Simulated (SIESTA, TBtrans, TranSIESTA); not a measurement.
# Transport through Pd(111) with the stacking steps -, first of a series, part 2 of 2

Aim: the trend of the conductance over a series that starts from Pd(111) with the stacking steps -. The current runs along the third cell vector; the first and last atoms are layers of the leads.

SIESTA 5.4.2, TranSIESTA 5.4.2 and TBtrans 5.4.2; PBE, numerical atomic orbitals (DZP), PseudoDojo norm-conserving files converted to PSML; Green functions with half-infinite leads (the session's first sound run).

So far, conductance (G₀): step 4 (transmission at zero bias, 14 atoms, case reversed stacking …) 0.849; step 6 (16 atoms, case reversed stacking steps 2) 0.928; step 8 (15 atoms, case reversed stacking steps 3) 0.865.

In doubt: a PseudoDojo file used here is known to give poor structures and forces (steps 4, 6, 8, 10, 11, 12, 13, 14), which bears on pressures, cells, forces and phonons.

## Step 10: Transmission at zero bias, 17 atoms, case reversed stacking steps 4

This step: PBE, numerical atomic orbitals (DZP), PseudoDojo norm-conserving files converted to PSML; open system by non-equilibrium Green functions (TBtrans 5.4.2).

Input file TBT.fdf:

```
TS.Voltage 0 eV
%block TBT.k
  18 0 0 0.0
  0 18 0 0.0
  0 0 1 0.0
%endblock TBT.k
%block TBT.Contour.line
  from -1.02 eV to 1.02 eV
  delta 0.04 eV
  method mid-rule
%endblock TBT.Contour.line
TBT.T.Bulk true
TBT.DOS.Gf true
TBT.T.Eig 0
TBT.Elecs.Eta 0.0001 eV
%include DEV.fdf
```

Command:

```console
$ OMP_NUM_THREADS=1 mpirun -n 4 tbtrans TBT.fdf > s3.tbt0.out
```

The job ended after 63 s (4 MPI ranks of Arm Neoverse V1, shared host; peak memory 0.19 GiB).

One spin. Transmission against energy, zero at the Fermi level:

energy (eV), transmission and a bar from the least value:
```
   -1.000       1.36 ######################
   -0.960       1.30 #####################
   -0.880       1.31 #####################
   -0.840       1.30 #####################
   -0.800       1.36 ######################
   -0.720       1.49 ##########################
   -0.680       1.45 #########################
   -0.640       1.50 ##########################
   -0.560       1.56 ###########################
   -0.520       1.56 ###########################
   -0.440       1.55 ###########################
   -0.400       1.55 ###########################
   -0.360       1.53 ###########################
   -0.280       1.67 ##############################
   -0.240       1.67 ##############################
   -0.200       1.55 ###########################
   -0.120       1.16 ##################
   -0.080       1.02 ##############
   -0.040       1.05 ###############
    0.000       0.84 ##########
    0.040       0.73 #######
    0.080       0.59 ####
    0.120       0.54 ###
    0.200       0.45 
    0.240       0.45 
    0.280       0.44 
    0.360       0.45 
    0.400       0.44 
    0.440       0.45 
    0.520       0.48 #
    0.560       0.50 #
    0.640       0.51 ##
    0.680       0.51 ##
    0.720       0.50 ##
    0.800       0.51 ##
    0.840       0.51 ##
    0.880       0.52 ##
    0.960       0.53 ##
    1.000       0.54 ##
```

The conductance is 0.858 G0, 1.0 % over that of the case reversed stacking steps 1. Per area that is a resistance of 0.00101 Ω µm², or 0.384 fΩ m² once the contact resistance of the lead's 1.383 channels (thermal mean) is taken off.

## Step 11: Self-consistent junction, 0 V, 19 atoms, case reversed stacking steps 5

This step: PBE, numerical atomic orbitals (DZP), PseudoDojo norm-conserving files converted to PSML; open system by non-equilibrium Green functions (TranSIESTA 5.4.2).

System of this step: Pd(111) with the stacking steps - - - - -. The cell holds 19 atoms: 19 Pd. Cell: a = 2.786 Å, b = 2.786 Å, c = 43.220 Å, α = 90.0°, β = 90.0°, γ = 60.0°. Regions: left electrode layer, 3 atoms (3 Pd); scattering region, 13 atoms (13 Pd); right electrode layer, 3 atoms (3 Pd). The structure's axis is c.

Changed here: reversed stacking steps 5.

Input file DEV.fdf:

```
SystemLabel DEV
NumberOfAtoms 19
NumberOfSpecies 1
%block ChemicalSpeciesLabel
  1 46 Pd
%endblock ChemicalSpeciesLabel
LatticeConstant 1.0 Ang
%block LatticeVectors
  2.786001 0.000000 0.000000
  1.393000 2.412747 0.000000
  0.000000 0.000000 43.220441
%endblock LatticeVectors
AtomicCoordinatesFormat Ang
%block AtomicCoordinatesAndAtomicSpecies
  0.000000 0.000000 1.137380 1
  1.393000 0.804249 3.412140 1
  2.786001 1.608498 5.686900 1
  0.000000 0.000000 7.961660 1
  1.393000 0.804249 10.236420 1
  2.786001 1.608498 12.511180 1
  1.393000 0.804249 14.785940 1
  0.000000 0.000000 17.060700 1
  2.786001 1.608498 19.335461 1
  1.393000 0.804249 21.610221 1
  0.000000 0.000000 23.884981 1
  1.393000 0.804249 26.159741 1
  2.786001 1.608498 28.434501 1
  0.000000 0.000000 30.709261 1
  1.393000 0.804249 32.984021 1
  2.786001 1.608498 35.258781 1
  0.000000 0.000000 37.533541 1
  1.393000 0.804249 39.808301 1
  2.786001 1.608498 42.083061 1
%endblock AtomicCoordinatesAndAtomicSpecies
XC.Functional GGA
XC.Authors PBE
PAO.BasisSize DZP
PAO.EnergyShift 0.01 Ry
PAO.SplitNorm 0.15
Mesh.Cutoff 300 Ry
ElectronicTemperature 300 K
Spin non-polarized
MaxSCFIterations 200
SCF.MustConverge true
SCF.DM.Tolerance 0.002
SCF.H.Tolerance 0.03 eV
TS.SCF.DM.Tolerance 0.0001
TS.SCF.H.Tolerance 2.205e-04 Ry
SCF.Mixer.Method Pulay
SCF.Mixer.Weight 0.05
SCF.Mixer.History 10
WriteMullikenPop 1
%block kgrid.MonkhorstPack
  10 0 0 0.0
  0 10 0 0.0
  0 0 2 0.0
%endblock kgrid.MonkhorstPack
%block TS.Elecs
  Left
  Right
%endblock TS.Elecs
%block TS.Elec.Left
  HS ELEC.TSHS
  DM-init bulk
  chemical-potential Left
  semi-inf-direction -A3
  electrode-position 1
  bulk true
  Eta 0.0001 eV
  Out-of-core true
  tbt.Out-of-core false
%endblock TS.Elec.Left
%block TS.Elec.Right
  HS ELEC.TSHS
  DM-init bulk
  chemical-potential Right
  semi-inf-direction +A3
  electrode-position end -1
  bulk true
  Eta 0.0001 eV
  Out-of-core true
  tbt.Out-of-core false
%endblock TS.Elec.Right
%block TS.ChemPots
  Left
  Right
%endblock TS.ChemPots
%block TS.ChemPot.Left
  mu V/2
  contour.eq
    begin
      C-Left
      T-Left
    end
%endblock TS.ChemPot.Left
%block TS.Contour.C-Left
  part circle
  from -110.0 eV + V/2 to -10 kT + V/2
  points 40
  method g-legendre
%endblock TS.Contour.C-Left
%block TS.Contour.T-Left
  part tail
  from prev to inf
  points 10
  method g-fermi
%endblock TS.Contour.T-Left
%block TS.ChemPot.Right
  mu -V/2
  contour.eq
    begin
      C-Right
      T-Right
    end
%endblock TS.ChemPot.Right
%block TS.Contour.C-Right
  part circle
  from -110.0 eV - V/2 to -10 kT - V/2
  points 40
  method g-legendre
%endblock TS.Contour.C-Right
%block TS.Contour.T-Right
  part tail
  from prev to inf
  points 10
  method g-fermi
%endblock TS.Contour.T-Right
TS.Elecs.Neglect.Principal true
TS.Contours.Eq.Pole 2.5 eV
%block TS.Contours.nEq
  neq
%endblock TS.Contours.nEq
%block TS.Contour.nEq.neq
  part line
  from -|V|/2 - 5 kT to |V|/2 + 5 kT
  delta 0.02 eV
  method mid-rule
%endblock TS.Contour.nEq.neq
Diag.ParallelOverK true
SaveElectrostaticPotential true
DM.UseSaveDM true
SolutionMethod transiesta
TS.Voltage 0 eV
TS.SCF.dQ.Converge false
TS.Contours.nEq.Eta 0.005 eV
```

Command:

```console
$ OMP_NUM_THREADS=1 mpirun -n 4 siesta DEV.fdf > s4.scf0.out
```

Run time: 11 min. Hardware: 4 MPI ranks; peak memory 1.1 GiB.

The open region is not held to a fixed charge; it ends 4.3e-4 electron over neutrality, which is small.

## Step 12: T(E) at 0 V, 19 atoms, case reversed stacking steps 5

This step: PBE, numerical atomic orbitals (DZP), PseudoDojo norm-conserving files converted to PSML; open system by non-equilibrium Green functions (TBtrans 5.4.2).

TBT.fdf is that of step 10.

Command:

```console
$ OMP_NUM_THREADS=1 mpirun -n 4 tbtrans TBT.fdf > s4.tbt0.out
```

It took 63 s on 4 MPI ranks; peak memory 0.2 GiB.

One spin. The transmission by energy, zero at the Fermi level:

```csv
energy (eV),transmission
-1.000,1.30
-0.920,1.33
-0.800,1.43
-0.720,1.49
-0.600,1.51
-0.520,1.50
-0.440,1.58
-0.320,1.56
-0.280,1.67
-0.240,1.63
-0.160,1.41
-0.040,1.01
0.000,0.972
0.040,0.728
0.160,0.485
0.240,0.439
0.320,0.425
0.440,0.453
0.520,0.507
0.600,0.499
0.720,0.507
0.800,0.519
0.920,0.519
1.000,0.547
```

The conductance is 0.904 G0, 6.4 % over that of the case reversed stacking steps 1. By hand: Mott's formula S = −(π²k²T/3e) d ln T/dE has the factor 7.33 µV/K × eV at 300 K; T(−0.05 eV) = 1.045 and T(+0.05 eV) = 0.6893 give a slope of -4.16 per eV and S ≈ 30.5 µV/K, against 27.0 from the full integral. Per area that is a resistance of 9.6e-4 Ω µm², or 0.333 fΩ m² once the contact resistance of the lead's 1.383 channels (thermal mean) is taken off.

## Step 13: Self-consistent junction, 0 V, 20 atoms, case reversed stacking steps 7

This step: PBE, numerical atomic orbitals (DZP), PseudoDojo norm-conserving files converted to PSML; open system by non-equilibrium Green functions (TranSIESTA 5.4.2).

System of this step: Pd(111) with the stacking steps - - - - - - -. The cell holds 20 atoms: 20 Pd. Cell: a = 2.786 Å, b = 2.786 Å, c = 45.495 Å, α = 90.0°, β = 90.0°, γ = 60.0°. Regions: left electrode layer, 3 atoms (3 Pd); scattering region, 14 atoms (14 Pd); right electrode layer, 3 atoms (3 Pd). The structure's axis is c.

Changed here: reversed stacking steps 7.

DEV.fdf, as its differences from that of step 11:

```diff
@@ -1,3 +1,3 @@
 SystemLabel DEV
-NumberOfAtoms 19
+NumberOfAtoms 20
 NumberOfSpecies 1
@@ -10,3 +10,3 @@
   1.393000 2.412747 0.000000
-  0.000000 0.000000 43.220441
+  0.000000 0.000000 45.495201
 %endblock LatticeVectors
@@ -25,10 +25,11 @@
   0.000000 0.000000 23.884981 1
-  1.393000 0.804249 26.159741 1
-  2.786001 1.608498 28.434501 1
-  0.000000 0.000000 30.709261 1
-  1.393000 0.804249 32.984021 1
-  2.786001 1.608498 35.258781 1
-  0.000000 0.000000 37.533541 1
-  1.393000 0.804249 39.808301 1
-  2.786001 1.608498 42.083061 1
+  2.786001 1.608498 26.159741 1
+  1.393000 0.804249 28.434501 1
+  2.786001 1.608498 30.709261 1
+  0.000000 0.000000 32.984021 1
+  1.393000 0.804249 35.258781 1
+  2.786001 1.608498 37.533541 1
+  0.000000 0.000000 39.808301 1
+  1.393000 0.804249 42.083061 1
+  2.786001 1.608498 44.357821 1
 %endblock AtomicCoordinatesAndAtomicSpecies
```

Command:

```console
$ OMP_NUM_THREADS=1 mpirun -n 4 siesta DEV.fdf > s5.scf0.out
```

Wall time 9.7 min (4 MPI ranks); peak memory 1.1 GiB.

The open region is not held to a fixed charge; it ends 5.7e-4 electron over neutrality, which is small.

## Step 14: Transmission at zero bias, 20 atoms, case reversed stacking steps 7

This step: PBE, numerical atomic orbitals (DZP), PseudoDojo norm-conserving files converted to PSML; open system by non-equilibrium Green functions (TBtrans 5.4.2).

TBT.fdf is that of step 12.

Command:

```console
$ OMP_NUM_THREADS=1 mpirun -n 4 tbtrans TBT.fdf > s5.tbt0.out
```

It took 63 s on 4 MPI ranks; peak memory 0.21 GiB.

One spin. Transmission against energy, zero at the Fermi level:

```csv
energy (eV),transmission
-1.000,1.30
-0.960,1.31
-0.880,1.31
-0.840,1.34
-0.800,1.37
-0.720,1.48
-0.680,1.50
-0.640,1.46
-0.560,1.50
-0.520,1.49
-0.440,1.57
-0.400,1.55
-0.360,1.51
-0.280,1.63
-0.240,1.54
-0.200,1.58
-0.120,1.29
-0.080,1.04
-0.040,0.913
0.000,0.873
0.040,0.778
0.080,0.580
0.120,0.543
0.200,0.423
0.240,0.408
0.280,0.407
0.360,0.423
0.400,0.438
0.440,0.483
0.520,0.468
0.560,0.497
0.640,0.518
0.680,0.511
0.720,0.507
0.800,0.505
0.840,0.507
0.880,0.516
0.960,0.555
1.000,0.547
```

The conductance is 0.852 G0, within 0.5 % of that of the case reversed stacking steps 1. By hand: Mott's formula S = −(π²k²T/3e) d ln T/dE has the factor 7.33 µV/K × eV at 300 K; T(−0.05 eV) = 0.9439 and T(+0.05 eV) = 0.7283 give a slope of -2.59 per eV and S ≈ 19.0 µV/K, against 22.4 from the full integral. Per area that is a resistance of 0.00102 Ω µm², or 0.391 fΩ m² once the contact resistance of the lead's 1.383 channels (thermal mean) is taken off.

## Step 15: The junction at zero bias, 22 atoms, case reversed stacking steps 8

This step: PBE, numerical atomic orbitals (DZP), PseudoDojo norm-conserving files converted to PSML; open system by non-equilibrium Green functions (TranSIESTA 5.4.2).

System of this step: Pd(111) with the stacking steps - - - - - - - -. The cell holds 22 atoms: 22 Pd. Cell: a = 2.786 Å, b = 2.786 Å, c = 50.045 Å, α = 90.0°, β = 90.0°, γ = 60.0°. Regions: left electrode layer, 3 atoms (3 Pd); scattering region, 16 atoms (16 Pd); right electrode layer, 3 atoms (3 Pd). The structure's axis is c.

Changed here: reversed stacking steps 8.

DEV.fdf, as its differences from that of step 13:

```diff
@@ -1,3 +1,3 @@
 SystemLabel DEV
-NumberOfAtoms 20
+NumberOfAtoms 22
 NumberOfSpecies 1
@@ -10,3 +10,3 @@
   1.393000 2.412747 0.000000
-  0.000000 0.000000 45.495201
+  0.000000 0.000000 50.044721
 %endblock LatticeVectors
@@ -27,9 +27,11 @@
   1.393000 0.804249 28.434501 1
-  2.786001 1.608498 30.709261 1
-  0.000000 0.000000 32.984021 1
-  1.393000 0.804249 35.258781 1
-  2.786001 1.608498 37.533541 1
-  0.000000 0.000000 39.808301 1
-  1.393000 0.804249 42.083061 1
-  2.786001 1.608498 44.357821 1
+  0.000000 0.000000 30.709261 1
+  1.393000 0.804249 32.984021 1
+  2.786001 1.608498 35.258781 1
+  0.000000 0.000000 37.533541 1
+  1.393000 0.804249 39.808301 1
+  2.786001 1.608498 42.083061 1
+  0.000000 0.000000 44.357821 1
+  1.393000 0.804249 46.632581 1
+  2.786001 1.608498 48.907341 1
 %endblock AtomicCoordinatesAndAtomicSpecies
```

Command:

```console
$ OMP_NUM_THREADS=1 mpirun -n 4 siesta DEV.fdf > s6.scf0.out
```

Run time: 20 min. Hardware: 4 MPI ranks; peak memory 1.2 GiB.

The open region is not held to a fixed charge; it ends 9.5e-4 electron over neutrality, which is small.

## Step 16: T(E) at 0 V, 22 atoms, case reversed stacking steps 8

This step: PBE, numerical atomic orbitals (DZP), PseudoDojo norm-conserving files converted to PSML; open system by non-equilibrium Green functions (TBtrans 5.4.2).

TBT.fdf is that of step 14.

Command:

```console
$ OMP_NUM_THREADS=1 mpirun -n 4 tbtrans TBT.fdf > s6.tbt0.out
```

Elapsed: 68 s, on 4 MPI ranks; peak memory 0.22 GiB.

One spin. Transmission against energy, zero at the Fermi level:

```csv
energy (eV),transmission
-1.000,1.30
-0.920,1.32
-0.800,1.32
-0.720,1.48
-0.600,1.54
-0.520,1.50
-0.440,1.51
-0.320,1.51
-0.280,1.64
-0.240,1.61
-0.160,1.38
-0.040,0.913
0.000,0.827
0.040,0.684
0.160,0.469
0.240,0.404
0.320,0.441
0.440,0.476
0.520,0.500
0.600,0.500
0.720,0.501
0.800,0.506
0.920,0.544
1.000,0.542
```

The conductance is 0.817 G0, 3.8 % under that of the case reversed stacking steps 1. By hand: Mott's formula S = −(π²k²T/3e) d ln T/dE has the factor 7.33 µV/K × eV at 300 K; T(−0.05 eV) = 0.9624 and T(+0.05 eV) = 0.6535 give a slope of -3.87 per eV and S ≈ 28.4 µV/K, against 27.9 from the full integral. Per area that is a resistance of 0.00106 Ω µm², or 0.434 fΩ m² once the contact resistance of the lead's 1.383 channels (thermal mean) is taken off.

## Step 17: Side by side

The runs compared:

```csv
case,conductance (G₀)
reversed stacking steps 1,0.8495
reversed stacking steps 2,0.9281
reversed stacking steps 3,0.8649
reversed stacking steps 4,0.8581
reversed stacking steps 5,0.9037
reversed stacking steps 7,0.8522
reversed stacking steps 8,0.8173
```

The runs together. Table of transmission by energy, zero at the Fermi level:

```csv
energy (eV),reversed stacking steps 1,reversed stacking steps 2,reversed stacking steps 3,reversed stacking steps 5,reversed stacking steps 7,reversed stacking steps 8
-1.000,1.43,1.45,1.33,1.30,1.30,1.30
-0.920,1.43,1.40,1.36,1.33,1.27,1.32
-0.840,1.38,1.39,1.39,1.39,1.34,1.27
-0.760,1.53,1.51,1.48,1.47,1.45,1.42
-0.720,1.57,1.55,1.57,1.49,1.48,1.48
-0.680,1.50,1.55,1.58,1.43,1.50,1.45
-0.600,1.49,1.55,1.54,1.51,1.53,1.54
-0.520,1.42,1.54,1.48,1.50,1.49,1.50
-0.440,1.54,1.61,1.52,1.58,1.57,1.51
-0.360,1.53,1.64,1.53,1.54,1.51,1.50
-0.280,1.60,1.73,1.54,1.67,1.63,1.64
-0.200,1.57,1.59,1.46,1.51,1.58,1.53
-0.120,1.29,1.34,1.25,1.25,1.29,1.27
-0.040,0.924,1.000,1.02,1.01,0.913,0.913
0.000,0.841,0.919,0.862,0.972,0.873,0.827
0.040,0.746,0.843,0.671,0.728,0.778,0.684
0.120,0.572,0.666,0.556,0.551,0.543,0.531
0.200,0.452,0.483,0.445,0.458,0.423,0.412
0.280,0.416,0.407,0.448,0.425,0.407,0.407
0.360,0.431,0.428,0.458,0.449,0.423,0.439
0.440,0.487,0.481,0.470,0.453,0.483,0.476
0.520,0.486,0.507,0.477,0.507,0.468,0.500
0.600,0.504,0.512,0.492,0.499,0.519,0.500
0.680,0.510,0.516,0.499,0.504,0.511,0.500
0.760,0.515,0.516,0.502,0.513,0.505,0.503
0.840,0.525,0.525,0.509,0.516,0.507,0.518
0.920,0.531,0.529,0.517,0.519,0.546,0.544
1.000,0.533,0.535,0.534,0.547,0.547,0.542
```

## Step 18: The series

This step: conductance over a series of junctions (SIESTA post-processed).

The members are gathered to read the trend.

The conductance by reversed stacking steps:

```csv
reversed stacking steps,"conductance (G0 = 2e²/h, a cell)"
1.00,0.849
2.00,0.928
3.00,0.865
4.00,0.858
5.00,0.904
7.00,0.852
8.00,0.817
```

## Step 19: Outcome

* conductance, reversed stacking steps 1: 0.849 G₀
* conductance, reversed stacking steps 8: 0.817 G₀

In words: The conductance goes from 0.849 to 0.817 G0 as the reversed stacking steps goes from 1 to 8, not monotonically: its largest value, 0.928 G0, lies at 2 and its least, 0.817 G0, at 8. In the case reversed stacking steps 1 the junction passes 61 % of what the lead's channels allow. The geometry stands as built, unrelaxed. In the case reversed stacking steps 4 T(E) doesn't run one way near the Fermi level; it lies from 0.59 to 1.0 within 0.08 eV. The transverse mesh and the energy step were not refined, so the conductance is not shown to be converged. TranSIESTA warns that the electrodes have fewer than the 20 k-points along the current that it recommends. Of the session's 25 records, 9 are not shown: repeated electrode runs and relaxations, cycles of the same form as earlier ones, some side tests of settings, or summaries that rest on unsound runs.

[Logs are printed without paths, hosts, clocks, repeated set-up lines and the standing remarks that a program may print on its own settings, such as how far it seeks lower states.]

[Hosts, paths, dates, database ids (printed as entryN), source tags and the programs' standing remarks are cut or masked in the printed files.]
